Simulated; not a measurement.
# Is the response still linear at 0.5 V/Å? 1T-HfS2 under 1T-HgI2, AC

The dipole of a slab grows in proportion to a weak field along its normal. Does the weak-field slope carry to a strong field?

Set-up. Plane waves with PAW datasets (the program's set soft_2), PBE-D3(BJ); atoms held at their relaxed places, 18 Å of vacuum, dipole correction, cell area 12.90 Å², 18×18 k-points, smearing 0.02585 eV. Without field the slab has a gap of 0.31 eV.

| run | field (V/Å) | dipole (e·Å) |
| --- | --- | --- |
| run 1 | −0.10 | −0.07495 |
| run 2 | 0.00 | 0.00363 |
| run 3 | 0.10 | 0.08312 |
| run 4 | 0.50 | ? |

Q: Estimate the withheld value from the rows shown.

A least-squares line through the 3 rows shown has slope 0.790350 and intercept 0.003933; no row lies more than 0.00030 e·Å off it. A perfect conductor with that slope would be 180.95 × 0.79035 / 12.90 = 11.09 Å thick. At 0.50 it gives 0.790350 × 0.50 + 0.003933 = 0.39911 e·Å, beyond the rows fitted. Rounding and scatter of the rows alone allow about ±0.00151 e·Å there.

The run itself gives 0.42162 e·Å: a miss of +0.02251 e·Å. That is 5.7 % of the induced dipole, a departure from the straight line; meanwhile the gap has gone from 0.31 eV to under 0.05 eV.

Caveats: Ions are held, so this is the electronic response. Of the series that stay linear within 1 %, this collection keeps about one in seven, and it keeps all that bend. With a small gap or none the response hangs on mesh and smearing, which were not varied here. Spin-orbit coupling is left out, which changes the bands of elements this heavy.

Measured cost of this study's runs, whether or not they are used above (PBE-D3(BJ), HfHgS2I2, 6 atoms, cutoff 420 eV), all on 4 threads of Arm Neoverse V2, shared host:

| run | k-mesh | runs | wall time |
| --- | --- | --- | --- |
| cell relaxation | 12×12×1 | 1 | 3 min |
| SCF, bands and DOS | 18×18×1 | 2 | 43 to 46 s each |
| SCF and bands | 18×18×1 | 3 | 37 to 40 s each |
